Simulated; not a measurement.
Consider WO2 (1T sheet).

The cell holds 3 atoms: 1 W and 2 O. Its edges and angles: a = 2.865 Å, b = 2.865 Å, c = 28.793 Å, α = 90.0°, β = 90.0°, γ = 120.0°. Vacuum lies along c.

```xyz
3
Lattice="0.0000 2.0258 2.0258 2.0258 -2.0258 0.0000 16.6236 16.6236 -16.6236" Properties=species:S:1:pos:R:3
W     5.3395    5.3395   -5.3395
O     7.3666    5.3407   -5.3407
O     5.3382    5.3382   -3.3124
```

The structure was relaxed with LDA. The structure was generated from a model, not taken from a measurement. The runs that relaxed it are not among those shown. The program's search for lower electronic states was switched off, so nothing shows that the state found is the lowest. Spin-orbit coupling is left out unless a run names it. PAW set soft_2, made with PBE.

A constrained-RPA run (non-magnetic LDA; W t2g, bands v1 to c2, 6×6×1 mesh, medium accuracy) builds 3 functions on bands 4.4 eV wide, with 2.0 electrons in the window. The bare on-site interaction is 11.0 eV and the bare J 0.39 eV.

Question: Estimate U, U′ and J.

On the W t2g shell, U = 4.10 eV (37 % of the bare value), U′ = 3.50 eV, J = 0.28 eV.

The parent state is non-magnetic and the interaction static (zero frequency); U depends on the window and the orbitals, so it belongs to this model alone. Spin-orbit coupling, which is strong for atoms this heavy, is left out.

Measured cost: 42 s on 4 threads of Arm Neoverse V2, shared host (SCF and constrained RPA, LDA, WO2, 3 atoms, k-mesh 12×12×1, cutoff 420 eV, screening k-mesh 6×6×1).

[Paths, hosts, dates, memory and timing lines, banners, echoed tables and standing remarks are left out of the program output.]

[Logs are printed without paths, hosts, clocks, repeated set-up lines and the standing remarks that a program may print on its own settings, such as how far it seeks lower states.]

[Runs of the session that timed out or met a known fault of the program may be left out.]

[Hosts, paths, dates, database ids (printed as entryN), source tags and the programs' standing remarks are cut or masked in the printed files.]
